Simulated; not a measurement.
# 5-layer 1T-PtTe2 (AA) in a perpendicular field

Aim: how the 5-layer 1T-PtTe2 (AA) screens a field along its normal, and what the field does to its bands. A positive field points along +c.

Main program and level: unnamed code; plane-wave DFT, PBE-D4, built-in PAW.

**1. The structure**

The cell holds 15 atoms: 10 Te and 5 Pt. Cell: a = 4.020 Å, b = 4.020 Å, c = 81.842 Å, α = 90.0°, β = 90.0°, γ = 120.0°. Regions: layer 1: 1T-PtTe2, 3 atoms (2 Te and 1 Pt); layer 2: 1T-PtTe2, 3 atoms (2 Te and 1 Pt); layer 3: 1T-PtTe2, 3 atoms (2 Te and 1 Pt); layer 4: 1T-PtTe2, 3 atoms (2 Te and 1 Pt); layer 5: 1T-PtTe2, 3 atoms (2 Te and 1 Pt). Vacuum lies along c.

**2. Relaxing the slab**

The starting cell is a guess, so the in-plane lattice and the atoms are relaxed first, with the slab cut off from its images along the normal.

Input file input.yaml:

```yaml
crystal:
  lattice:
    - [4.02, 0.0, 0.0]
    - [-2.01, 3.4814221232, 0.0]
    - [0.0, 0.0, 81.8416338808]
  atoms:
    - { symbol: Te, position: [0.6666666667, 0.3333333333, 0.344567901] }
    - { symbol: Pt, position: [0.0, 0.0, 0.3595256105] }
    - { symbol: Te, position: [0.3333333333, 0.6666666667, 0.3744833201] }
    - { symbol: Te, position: [0.6666666667, 0.3333333333, 0.4148050957] }
    - { symbol: Pt, position: [0.0, 0.0, 0.4297628053] }
    - { symbol: Te, position: [0.3333333333, 0.6666666667, 0.4447205148] }
    - { symbol: Te, position: [0.6666666667, 0.3333333333, 0.4850422905] }
    - { symbol: Pt, position: [0.0, 0.0, 0.5] }
    - { symbol: Te, position: [0.3333333333, 0.6666666667, 0.5149577095] }
    - { symbol: Te, position: [0.6666666667, 0.3333333333, 0.5552794852] }
    - { symbol: Pt, position: [0.0, 0.0, 0.5702371947] }
    - { symbol: Te, position: [0.3333333333, 0.6666666667, 0.5851949043] }
    - { symbol: Te, position: [0.6666666667, 0.3333333333, 0.6255166799] }
    - { symbol: Pt, position: [0.0, 0.0, 0.6404743895] }
    - { symbol: Te, position: [0.3333333333, 0.6666666667, 0.655432099] }
  periodic: [true, true, false]
kpoints:
  mp_grid: { grid: [12, 12, 1] }
hamiltonian:
  xc: pbe
  dispersion: d4
scf:
  occupations: { method: fermi_dirac, width: 0.05 }
  convergence: { dr2_threshold: 1.0e-09 }
relax:
  f_tol: 0.004
  max_steps: 90
  cell: {}
output:
  write_potential: true
  write_density: true
  volumetric_format: npy
```

Started as:

```
> dft run input.yaml --threads 8 --pin off --max-ram 12288MiB --backend cpu --events-out ev --progress --plain --runs-dir out
```

Numbers of over 12 decimals in the logs are rounded to 6 here.

The log of the run:

```text
Warning: relax.cell: scf.convergence.dr2_threshold = 1e-9 eV is looser than the 1.19416349055e-10 eV advised for a relaxation that steers and ends on the stress (1e-10 eV for each atom of the cell: 15, times the square of relax.cell.stress_2d_tol = 0.05 N/m over 35.4 Å (the atoms' height at the walk's start and 5 Å past either face), 1.411e-2 GPa, over a crystal's default 0.05). What an SCF threshold leaves in a stress goes as its square root, and in the free energy as the threshold itself, and one threshold admits the most on a small cell: [figures from the program's tests cut] Set scf.convergence.dr2_threshold to 1.19416349055e-10 eV or tighter. [rest of the remark cut]
Engine: dft, x86_64-unknown-linux-gnu
Pseudopotentials: kind: paw
Pseudopotential: Te, paw, valence charge 16, recommended cutoff 420 eV (normal), Te.paw
Pseudopotential: Pt, paw, valence charge 18, recommended cutoff 420 eV (normal), Pt.paw
Functional definition: PBE
  parameter kappa = 0.804
  parameter beta = 0.066725
  exchange = pbe_x(kappa = kappa, mu = beta*pi^2/3)
  correlation = pbe_c(beta = beta)
Crystal: 15 atoms, lattice volume = 1145.400 Å³
Basis set: ecut = 420 eV, 22485 PW (Γ), exchange–correlation on 54×54×1152 points (8 copies of the dense FFT grid, shifted against one another)
Bands: 150, of which v1, the nominal top of the filled ones, is band 125 counted from 1 (124 counted from 0)
Symmetry: 12 space group operations
Space group: P-3m1 (ITA 164), of the structure as read, at distance tolerance 1.0e-4 Å
k-points: 19 of 144
Non-local potential: Te, projectors of the file, l = 0: 2, l = 1: 2, l = 2: 2, l = 3: 2
Non-local potential: Pt, projectors of the file, l = 0: 3, l = 1: 2, l = 2: 2, l = 3: 1
PAW form: soft (Blöchl's): semilocal exchange-correlation on the pseudo side does not see the compensation charge
PAW one-centre angular grid: Te, 590 points (default); XC on 64 Gauss nodes
PAW one-centre angular grid: Pt, 590 points (default); XC on 64 Gauss nodes
Initial density: superposition of atomic densities (neutral atoms: chi_scale 0, normalization atom), corrected by the library's trained network
Initial wavefunctions: pseudopotential atomic-orbital guess
Functional: x = pbe(κ = 0.804, μ = 0.219515), c = pbe(β = 0.066725)
SCF iter   1: F=—  HF=-132426.265227 eV  |F-HF|=—  |Δ(HF+E_count)|=         —  Δρ=1.45e-3  dr2=1.29e-1  ethr=1.77e-3  ⟨swp⟩=13.6  Hψ=18087  notcnv=0  defer=117
preconditioner: auto → LDOS  [metal: Δε(μ)=0.099 eV  Ē_g=9.035 eV  σ=0.050 eV  W_gap=0.45  n_scr=228 (ndim 8)  ℏωp=11.5 eV  f_vac=0.647  D(μ)=3.96/eV (n_scr^D=20)  β→1.0]
SCF iter   2: F=—  HF=-132426.263165 eV  |F-HF|=—  |Δ(HF+E_count)|=   2.06e-3  Δρ=1.42e-3  dr2=5.84e-2  ethr=5.14e-5  ⟨swp⟩=4.0  Hψ=7020  notcnv=0  defer=207
SCF iter   3: F=—  HF=-132426.249060 eV  |F-HF|=—  |Δ(HF+E_count)|=   1.41e-2  Δρ=2.34e-4  dr2=4.03e-3  ethr=2.33e-5  ⟨swp⟩=2.8  Hψ=5352  notcnv=0  defer=207
SCF iter   4: F=—  HF=-132426.248775 eV  |F-HF|=—  |Δ(HF+E_count)|=   2.85e-4  Δρ=7.17e-5  dr2=3.26e-4  ethr=1.61e-6  ⟨swp⟩=3.4  Hψ=5230  notcnv=0  defer=207
SCF iter   5: F=—  HF=-132426.248755 eV  |F-HF|=—  |Δ(HF+E_count)|=   1.96e-5  Δρ=3.36e-5  dr2=7.19e-5  ethr=1.30e-7  ⟨swp⟩=3.5  Hψ=5960  notcnv=0  defer=207
SCF iter   6: F=—  HF=-132426.248783 eV  |F-HF|=—  |Δ(HF+E_count)|=   2.85e-5  Δρ=1.18e-5  dr2=2.60e-6  ethr=2.87e-8  ⟨swp⟩=2.7  Hψ=4186  notcnv=0  defer=207
SCF iter   7: F=—  HF=-132426.249412 eV  |F-HF|=—  |Δ(HF+E_count)|=   6.29e-4  Δρ=4.88e-6  dr2=5.38e-7  ethr=1.04e-9  ⟨swp⟩=3.2  Hψ=5697  notcnv=0  defer=207
SCF iter   8: F=—  HF=-132426.249413 eV  |F-HF|=—  |Δ(HF+E_count)|=   7.06e-7  Δρ=1.49e-6  dr2=3.75e-8  ethr=2.15e-10  ⟨swp⟩=3.4  Hψ=5182  notcnv=0  defer=207
SCF iter   9: F=—  HF=-132426.249413 eV  |F-HF|=—  |Δ(HF+E_count)|=   5.73e-8  Δρ=5.22e-7  dr2=5.88e-9  ethr=1.50e-11  ⟨swp⟩=3.5  Hψ=5557  notcnv=0  defer=207
SCF iter  10: F=—  HF=-132426.249413 eV  |F-HF|=—  |Δ(HF+E_count)|=   8.35e-9  Δρ=2.06e-7  dr2=1.03e-9  ethr=1.00e-12  ⟨swp⟩=11.7  Hψ=20142  notcnv=0
SCF iter  11: F=-132426.249413 eV  HF=-132426.249413 eV  |F-HF|=4.19e-9  |Δ(HF+E_count)|=   3.49e-9  Δρ=9.00e-8  dr2=1.79e-10  ethr=1.00e-12  ⟨swp⟩=10.0  Hψ=16751  notcnv=0
SCF 1 converged in 11 iterations: F = -132426.249413 eV  dr2 = 1.79e-10
  greatest PAW one-centre occupation: 1.000 electrons in one spin orbital (limit 2), on the Pt atom at site 13 (counted from 0), in its partial waves of l = 0
relax step   1: F+E_penalty+E_count = -132426.24941294 eV  Δ(F+E_penalty+E_count) = +0.000e0 eV  max|allowed force component| = 2.095e0 eV/Å  Δτ_max = 0.0000 Å  P = +20.930 N/m  Ω = 1145.400 Å³  fix = [c, alpha, beta]  reactions: c +0.000 N/m  (11 SCF iters, accepted)
Crystal: 15 atoms, lattice volume = 1166.392 Å³
Basis set: ecut = 420 eV, 22797 PW (Γ), exchange–correlation on 54×54×1152 points (8 copies of the dense FFT grid, shifted against one another)
Initial density: handed on by an earlier stage of this run
Initial wavefunctions: those handed on with the density
iter 1 solved again at ethr=1.80e-4 eV; its pass at ethr=3.10e-3 eV (dr2=4.50e-1 eV) is discarded
SCF iter   1: F=—  HF=-132427.854016 eV  |F-HF|=—  |Δ(HF+E_count)|=         —  Δρ=6.06e-3  dr2=4.56e-1  ethr=1.80e-4  ⟨swp⟩=6.2  Hψ=18311  notcnv=0  defer=5
preconditioner: auto → LDOS  [metal: Δε(μ)=0.009 eV  Ē_g=8.424 eV  σ=0.050 eV  W_gap=0.04  n_scr=228 (ndim 8)  ℏωp=11.4 eV  f_vac=0.642  D(μ)=6.48/eV (n_scr^D=26)  β→1.0]
SCF iter   2: F=—  HF=-132427.846518 eV  |F-HF|=—  |Δ(HF+E_count)|=   7.50e-3  Δρ=3.06e-3  dr2=2.53e-1  ethr=1.80e-4  ⟨swp⟩=5.1  Hψ=8255  notcnv=0  defer=104
SCF iter   3: F=—  HF=-132427.799126 eV  |F-HF|=—  |Δ(HF+E_count)|=   4.74e-2  Δρ=8.87e-4  dr2=2.30e-2  ethr=1.01e-4  ⟨swp⟩=3.9  Hψ=5993  notcnv=0  defer=184
SCF iter   4: F=—  HF=-132427.794771 eV  |F-HF|=—  |Δ(HF+E_count)|=   4.36e-3  Δρ=1.88e-4  dr2=1.34e-3  ethr=9.21e-6  ⟨swp⟩=2.8  Hψ=5359  notcnv=0  defer=191
SCF iter   5: F=—  HF=-132427.794855 eV  |F-HF|=—  |Δ(HF+E_count)|=   8.41e-5  Δρ=5.59e-5  dr2=2.54e-4  ethr=5.37e-7  ⟨swp⟩=3.1  Hψ=4987  notcnv=0  defer=191
SCF iter   6: F=—  HF=-132427.794865 eV  |F-HF|=—  |Δ(HF+E_count)|=   9.94e-6  Δρ=2.56e-5  dr2=3.80e-5  ethr=1.02e-7  ⟨swp⟩=2.9  Hψ=4446  notcnv=0  defer=191
SCF iter   7: F=—  HF=-132427.794891 eV  |F-HF|=—  |Δ(HF+E_count)|=   2.61e-5  Δρ=8.96e-6  dr2=4.99e-6  ethr=1.52e-8  ⟨swp⟩=2.8  Hψ=4169  notcnv=0  defer=191
SCF iter   8: F=—  HF=-132427.795522 eV  |F-HF|=—  |Δ(HF+E_count)|=   6.31e-4  Δρ=3.17e-6  dr2=5.27e-7  ethr=2.00e-9  ⟨swp⟩=2.5  Hψ=4079  notcnv=0  defer=196
[...]
Initial wavefunctions: pseudopotential atomic-orbital guess (no wavefunctions were taken with the density)
iter 1 solved again at ethr=2.76e-7 eV; its pass at ethr=3.10e-3 eV (dr2=6.91e-4 eV) is discarded
SCF iter   1: F=—  HF=-132428.517317 eV  |F-HF|=—  |Δ(HF+E_count)|=         —  Δρ=5.57e-5  dr2=9.61e-7  ethr=2.76e-7  ⟨swp⟩=8.2  Hψ=29392  notcnv=0  defer=2
preconditioner: auto → LDOS  [metal: Δε(μ)=0.058 eV  Ē_g=8.722 eV  σ=0.050 eV  W_gap=0.27  n_scr=228 (ndim 8)  ℏωp=11.5 eV  f_vac=0.674  D(μ)=5.76/eV (n_scr^D=24)  β→1.0]
SCF iter   2: F=—  HF=-132428.521492 eV  |F-HF|=—  |Δ(HF+E_count)|=   4.17e-3  Δρ=2.40e-6  dr2=2.02e-7  ethr=3.84e-10  ⟨swp⟩=5.7  Hψ=11257  notcnv=0  defer=30
SCF iter   3: F=—  HF=-132428.521485 eV  |F-HF|=—  |Δ(HF+E_count)|=   6.58e-6  Δρ=1.02e-6  dr2=2.49e-8  ethr=8.08e-11  ⟨swp⟩=3.9  Hψ=6770  notcnv=0  defer=34
SCF iter   4: F=—  HF=-132428.521491 eV  |F-HF|=—  |Δ(HF+E_count)|=   6.38e-6  Δρ=3.67e-7  dr2=5.74e-9  ethr=9.96e-12  ⟨swp⟩=3.6  Hψ=5682  notcnv=0  defer=34
iter 5 met the thresholds in force, and the SCF goes on: an eigenvalue changes by 3.02 meV, over its tolerance of 1.11 meV (output.eigenvalues, Limitations)
SCF iter   5: F=-132428.521492 eV  HF=-132428.521491 eV  |F-HF|=9.63e-8  |Δ(HF+E_count)|=   5.89e-8  Δρ=1.89e-7  dr2=4.89e-10  ethr=1.00e-12  ⟨swp⟩=26.8  Hψ=28974  notcnv=0
iter 6 met the thresholds in force, and the SCF goes on: an eigenvalue changes by 3.20 meV, over its tolerance of 1.06 meV (output.eigenvalues, Limitations)
SCF iter   6: F=-132428.521492 eV  HF=-132428.521491 eV  |F-HF|=1.68e-8  |Δ(HF+E_count)|=   8.43e-8  Δρ=5.83e-8  dr2=6.06e-11  ethr=1.00e-12  ⟨swp⟩=10.7  Hψ=16918  notcnv=0
Mixer restart at iter 6: flushing history
SCF iter   7: F=-132428.521491 eV  HF=-132428.521492 eV  |F-HF|=4.79e-8  |Δ(HF+E_count)|=   2.21e-8  Δρ=2.48e-7  dr2=4.07e-8  ethr=1.00e-12  ⟨swp⟩=2.0  Hψ=3171  notcnv=0  κ⁻¹=1.0e0(r=1)
SCF iter   8: F=-132428.521492 eV  HF=-132428.521492 eV  |F-HF|=1.40e-9  |Δ(HF+E_count)|=   2.39e-9  Δρ=7.55e-8  dr2=7.93e-10  ethr=1.00e-12  ⟨swp⟩=10.1  Hψ=16707  notcnv=0
SCF 13 converged in 8 iterations: F = -132428.521492 eV  dr2 = 7.93e-10
relax step  13: F+E_penalty+E_count = -132428.52149151 eV  Δ(F+E_penalty+E_count) = -7.992e-4 eV  max|allowed force component| = 1.072e-3 eV/Å  Δτ_max = 0.0000 Å  P = +0.003 N/m  Ω = 1155.098 Å³  fix = [c, alpha, beta]  reactions: c +0.000 N/m  stress off target by 3.42e-3 N/m on what of the cell is left free  SCF on the basis re-selected at this cell (its energy is not comparable with the rows above)  (8 SCF iters)
basis re-selected at this cell: Δ(F+E_penalty+E_count) = -7.992e-4 eV, ΔP = -0.006 N/m vs the last step (what re-selecting the basis moved, of the pressure what is left beyond the Pulay correction that the steps carried, after the strain that the cell walked since its last selection, with what the two solves' SCF thresholds leave and, on support functions, any second-order correction that the steps lacked; it is no m [...]
WARN: The output density's exchange-correlation potential varies sharply where the density is thin. Do not read a vacuum level from v_tot or v_xc, or from such a field of the output density. On a cell that repeats whose density bears no net charge and no dipole along the vacuum's axis use v_es (v_loc + v_h of the components); under efield.dipole_correction with no amplitude use v_es + v_field, which holds any externa [...]
SCF converged after 8 iterations
an eigenvalue changed by more than its tolerance at an iteration that met the thresholds in force, so the SCF went on 2 times, its first undamped step at iteration 6: the last check found none over its tolerance
Free energy (F): -132428.521492 eV
Harris-Foulkes:  -132428.521492 eV  (|F-HF|=1.40e-9)
Internal energy: -132428.474501 eV  (E = F + TS)
E sigma→0 (E₀):  -132428.497996 eV
Entropy (-TS):   -0.046990 eV (-3.133 meV/atom)
Fermi energy:    -4.382487 eV
--- Per-component energies (eV) ---
  E_band       = -8020.638186
  E_kinetic    = 5005.962180
  E_local      = -4829227.918134  (includes V_loc(G=0)·N_el)
  E_nonlocal   = -2107.148910
  E_hartree    = 2413060.531388
  E_xc         = -2558.529079
  E_vxc        = -2564.860395  (∫ρ·V_xc dr)
  E_paw        = -93896.542358  (= ΣΔE_a)
  E_vpaw       = -5247.748848  (= ΣTr[D̂ρ^β])
  E_aug_tail   = -0.000752  (compensation charges beyond the density's cutoff)
  E_ewald      = 2377303.537549
  E_disp       = -8.366385  (pairwise vdW)
  E_smearing   = -0.046990  (= −TS)
  E_closure    = -0.000000  (closes the sum)
  Σ components = -132428.521492   (vs F -132428.521492, Δ=0.00e0)
--- Forces (eV/Å), atoms counted from 1 ---
  atom   1  Te     0.00000000     0.00000000    -0.00089215
  atom   2  Pt    -0.00000000    -0.00000000     0.00107151
  atom   3  Te     0.00000000    -0.00000000    -0.00027112
  atom   4  Te    -0.00000000     0.00000000     0.00045012
  atom   5  Pt     0.00000000    -0.00000000    -0.00070678
  atom   6  Te    -0.00000000    -0.00000000     0.00038881
  atom   7  Te     0.00000000     0.00000000    -0.00009849
  atom   8  Pt    -0.00000000    -0.00000000     0.00000000
  atom   9  Te     0.00000000    -0.00000000     0.00009849
  atom  10  Te    -0.00000000     0.00000000    -0.00038881
  atom  11  Pt     0.00000000     0.00000000     0.00070678
  atom  12  Te    -0.00000000    -0.00000000    -0.00045012
  atom  13  Te     0.00000000     0.00000000     0.00027112
  atom  14  Pt    -0.00000000     0.00000000    -0.00107151
  atom  15  Te     0.00000000    -0.00000000     0.00089215
  max |Σ_I F_I| component: 6.94e-18 eV/Å
--- 2D stress c σ (N/m, compression-positive) ---
        0.003417       0.000000      -0.000000
       -0.000000       0.003417      -0.000000
       -0.000000      -0.000000       0.000000
  P = ½ c Tr σ = 0.0034 N/m
--- Band table (eV; the first three rows and the last of 19) ---
  k-point 0: bands = [... 121 lower, -4.8437, -4.4703, -3.7122, -3.4363, -3.4363, -3.1033, -3.1033, -3.0621, ... 21 higher]
  k-point 1: bands = [... 121 lower, -4.5268, -4.2451, -4.0486, -3.7447, -3.5840, -3.3311, -3.2075, -3.1125, ... 21 higher]
  k-point 2: bands = [... 121 lower, -5.0098, -4.8888, -4.4700, -4.0554, -3.8191, -3.6447, -3.4810, -3.3888, ... 21 higher]
  k-point 18: bands = [... 121 lower, -6.4174, -6.4174, -6.1612, -6.1612, -4.4811, -4.4811, -4.0001, -4.0001, ... 21 higher]
  the weakly bound empty levels are not read free of the cell's end (no_gap_told)
--- Relaxed structure (12 steps of the walk, 12 accepted, 1 SCFs on fresh bases) ---
  F+E_penalty+E_count = -132428.52149151 eV   max|allowed force component| = 1.072e-3 eV/Å   (the final SCF, on the basis selected at the relaxed cell)
  cell:  # Å, volume = 1155.0978 Å³
    - [4.036983, 0, 0]
    - [-2.018492, 3.496130, 0]
    - [0, 0, 81.8416338808]
  atoms:
    - { symbol: Te, position: [0.666667, 0.333333, 0.358141] }
    - { symbol: Pt, position: [-2.3497523678517297e-17, 0, 0.375120] }
    - { symbol: Te, position: [0.333333, 0.666667, 0.391593] }
    - { symbol: Te, position: [0.666667, 0.333333, 0.420852] }
    - { symbol: Pt, position: [-1.1640792490566366e-17, 0, 0.437488] }
    - { symbol: Te, position: [0.333333, 0.666667, 0.454260] }
    - { symbol: Te, position: [0.666667, 0.333333, 0.483241] }
    - { symbol: Pt, position: [0, 0, 0.500000] }
    - { symbol: Te, position: [0.333333, 0.666667, 0.516759] }
    - { symbol: Te, position: [0.666667, 0.333333, 0.545740] }
    - { symbol: Pt, position: [1.1640792490566367e-17, 0, 0.562512] }
    - { symbol: Te, position: [0.333333, 0.666667, 0.579148] }
    - { symbol: Te, position: [0.666667, 0.333333, 0.608407] }
    - { symbol: Pt, position: [2.3497523678517312e-17, 0, 0.624880] }
    - { symbol: Te, position: [0.333333, 0.666667, 0.641859] }
```

Run time: 5.7 min. Hardware: 8 threads of INTEL XEON PLATINUM 8581C at 2.10GHz (Emerald Rapids), shared host; peak memory 7.1 GiB.

Relaxation path:

| step | energy less that of the first step (eV) | largest force component (eV/Å) | volume (Å³) |
| --- | --- | --- | --- |
| 1 | 0.0000 | 2.0949 | 1145.40 |
| 2 | -1.5461 | 0.4576 | 1166.39 |
| 3 | -1.8491 | 0.1819 | 1129.72 |
| 4 | -1.9515 | 0.1217 | 1127.10 |
| 5 | -2.0593 | 0.1169 | 1132.40 |
| 6 | -2.1501 | 0.0870 | 1137.47 |
| 7 | -2.2238 | 0.0941 | 1142.57 |
| 8 | -2.2571 | 0.1154 | 1149.61 |
| 9 | -2.2704 | 0.0342 | 1154.98 |
| 10 | -2.2710 | 0.0279 | 1154.46 |
| 11 | -2.2712 | 0.0076 | 1155.51 |
| 12 | -2.2713 | 0.0011 | 1155.10 |
| 13* | -2.2721 | 0.0011 | 1155.10 |

Relaxation steps marked * repeat the geometry before them on a plane-wave basis chosen anew for their cell, so energy and pressure can jump there.

The run keeps the 12 symmetry operations that it works with, so distortions that break them were not tested.

| cell as run | before | after | change |
| --- | --- | --- | --- |
| a (Å) | 4.020 | 4.037 | +0.4 % |
| b (Å) | 4.020 | 4.037 | +0.4 % |

The atoms that moved most (Å, along periodic axes as changes of fractional coordinates times the final cell, across vacuum about the mean position):

| atom | dx | dy | dz | length |
| --- | --- | --- | --- | --- |
| Te3 | 0.000 | 0.000 | 1.400 | 1.400 |
| Te13 | 0.000 | 0.000 | -1.400 | 1.400 |
| Pt2 | 0.000 | 0.000 | 1.276 | 1.276 |
| Pt14 | 0.000 | 0.000 | -1.276 | 1.276 |
| Te15 | 0.000 | 0.000 | -1.111 | 1.111 |
| Te1 | 0.000 | 0.000 | 1.111 | 1.111 |
| Te6 | 0.000 | 0.000 | 0.781 | 0.781 |
| Te10 | 0.000 | 0.000 | -0.781 | 0.781 |

The relaxed structure:

```cif
data_structure
_symmetry_space_group_name_H-M 'P 1'
_symmetry_Int_Tables_number 1
_cell_length_a 4.0370
_cell_length_b 4.0370
_cell_length_c 81.8416
_cell_angle_alpha 90.000
_cell_angle_beta 90.000
_cell_angle_gamma 120.000
_cell_volume 1155.10
loop_
_atom_site_label
_atom_site_type_symbol
_atom_site_fract_x
_atom_site_fract_y
_atom_site_fract_z
_atom_site_occupancy
Te1 Te 0.66667 0.33333 0.35814 1
Pt2 Pt 0.00000 0.00000 0.37512 1
Te3 Te 0.33333 0.66667 0.39159 1
Te4 Te 0.66667 0.33333 0.42085 1
Pt5 Pt 0.00000 0.00000 0.43749 1
Te6 Te 0.33333 0.66667 0.45426 1
Te7 Te 0.66667 0.33333 0.48324 1
Pt8 Pt 0.00000 0.00000 0.50000 1
Te9 Te 0.33333 0.66667 0.51676 1
Te10 Te 0.66667 0.33333 0.54574 1
Pt11 Pt 0.00000 0.00000 0.56251 1
Te12 Te 0.33333 0.66667 0.57915 1
Te13 Te 0.66667 0.33333 0.60841 1
Pt14 Pt 0.00000 0.00000 0.62488 1
Te15 Te 0.33333 0.66667 0.64186 1
```

This step gave:

| Item | Value |
| --- | --- |
| energy at zero smearing | -132428.4980 eV |

The lattice constant a goes from 4.020 to 4.037 Å.

(Part 1 of 3 ends here.)

[Logs are printed without paths, hosts, clocks, repeated set-up lines and the standing remarks that a program may print on its own settings, such as how far it seeks lower states.]

[Hosts, paths, dates, database ids (printed as entryN), source tags and the programs' standing remarks are cut or masked in the printed files.]

[Maps of the electrostatic potential energy from the program leave out the sawtooth potential of an applied field or a dipole correction, so their vacuum need not be flat; planar profiles and work functions include it.]
